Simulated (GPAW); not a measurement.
Planning a run of GPAW 26.7.0 on BiB (honeycomb monolayer). The input:

```python
import json
import numpy as np
from gpaw.mpi import world
from gpaw import GPAW

calc = GPAW('gs.gpw').fixed_density(kpts={'size': (9, 9, 1), 'gamma': True},
    nbands=57,
    convergence={'bands': 49},
    txt='nscf.txt')
calc.write('full.gpw', mode='all')
res = {}
kpts = calc.get_ibz_k_points()
res['kpts'] = kpts
res['eigenvalues'] = [calc.get_eigenvalues(kpt=k) for k in range(len(kpts))]
res['n_electrons'] = calc.get_number_of_electrons()

if world.rank == 0:
    with open('result.json', 'w') as f:
        json.dump(res, f, default=lambda x: x.tolist())
```

```sh
mpirun -n 4 gpaw python run.py
```

The stored states that it reads are on a 9×9×1 mesh. The cell holds 2 atoms: 1 B and 1 Bi. Its edges and angles: a = 3.870 Å, b = 3.870 Å, c = 11.400 Å, α = 90.0°, β = 90.0°, γ = 120.0°. Vacuum lies along c.

How long will it take on 4 MPI ranks of Arm Neoverse V1, shared host, and how much memory?

It took 21 s; on shared hardware allow 10 s to 42 s. Peak host memory was 0.93 GiB.

[Paths, hosts, dates, memory and timing lines, banners, echoed tables and standing remarks are left out of the program output.]

[Logs are printed without paths, hosts, clocks, repeated set-up lines and the standing remarks that a program may print on its own settings, such as how far it seeks lower states.]

[Runs of the session that timed out or met a known fault of the program may be left out.]

[Hosts, paths, dates, database ids (printed as entryN), source tags and the programs' standing remarks are cut or masked in the printed files.]
